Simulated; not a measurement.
Entries from a set of simulations; values are calculated unless marked as measured.

## Simulated STM of 2 layers of LiF on Au(100)

The cell holds 8 atoms: 4 Au, 2 F and 2 Li. Its edges and angles: a = 2.850 Å, b = 2.850 Å, c = 27.735 Å, α = 90.0°, β = 90.0°, γ = 90.0°. Vacuum lies along c.

```yaml
method: plane-wave DFT, PBE-D3(BJ), built-in PAW; Tersoff-Hamann images (and 1 further level or step)
program: unnamed code
settings_of_one_run: cutoff 600 eV, 22×22×1 k-mesh, Fermi-Dirac occupations, smearing width 0.05 eV, surface 2 layers of LiF on Au(100), biases (-0.05, -0.4, -1.2, 0.05, 0.4, 1.2) V, heights (3.5) Å
cost: 4 runs, 10 min in all on 2 threads of Arm Neoverse N1, shared host (the runs of this entry)
notes: The program’s warnings: xc potential rough in thin density. Windows of 0.1 eV or less hold few states of the mesh, so their images are sensitive to sampling. The metal is strained in the plane to fit the layer, and one registry was run. Spin-orbit coupling is left out, which matters for the bands of elements this heavy.
work_function: 4.36 eV
filled_states_sample_bias_minus_0p05_v_setpoint_the_mean_density_at_3p5_a: corrugation 0.065 Å, highest over F
filled_states_sample_bias_minus_0p4_v_setpoint_the_mean_density_at_3p5_a: corrugation 0.043 Å, highest over F
filled_states_sample_bias_minus_1p2_v_setpoint_the_mean_density_at_3p5_a: corrugation 0.056 Å, highest over F
empty_states_sample_bias_plus_0p05_v_setpoint_the_mean_density_at_3p5_a: corrugation 0.11 Å, highest over F
empty_states_sample_bias_plus_0p4_v_setpoint_the_mean_density_at_3p5_a: corrugation 0.041 Å, highest over F
empty_states_sample_bias_plus_1p2_v_setpoint_the_mean_density_at_3p5_a: corrugation 0.078 Å, highest over F
```

The bright spots lie over F in the filled states and over F in the empty states, with corrugations from 0.041 to 0.11 Å. Between 3 and 5 Å the density falls as exp(−2κz) with κ from 1.07 to 1.48 Å⁻¹, so the current drops by a factor of 8.5 to 19 per ångström.

[Logs are printed without paths, hosts, clocks, repeated set-up lines and the standing remarks that a program may print on its own settings, such as how far it seeks lower states.]

[Hosts, paths, dates, database ids (printed as entryN), source tags and the programs' standing remarks are cut or masked in the printed files.]
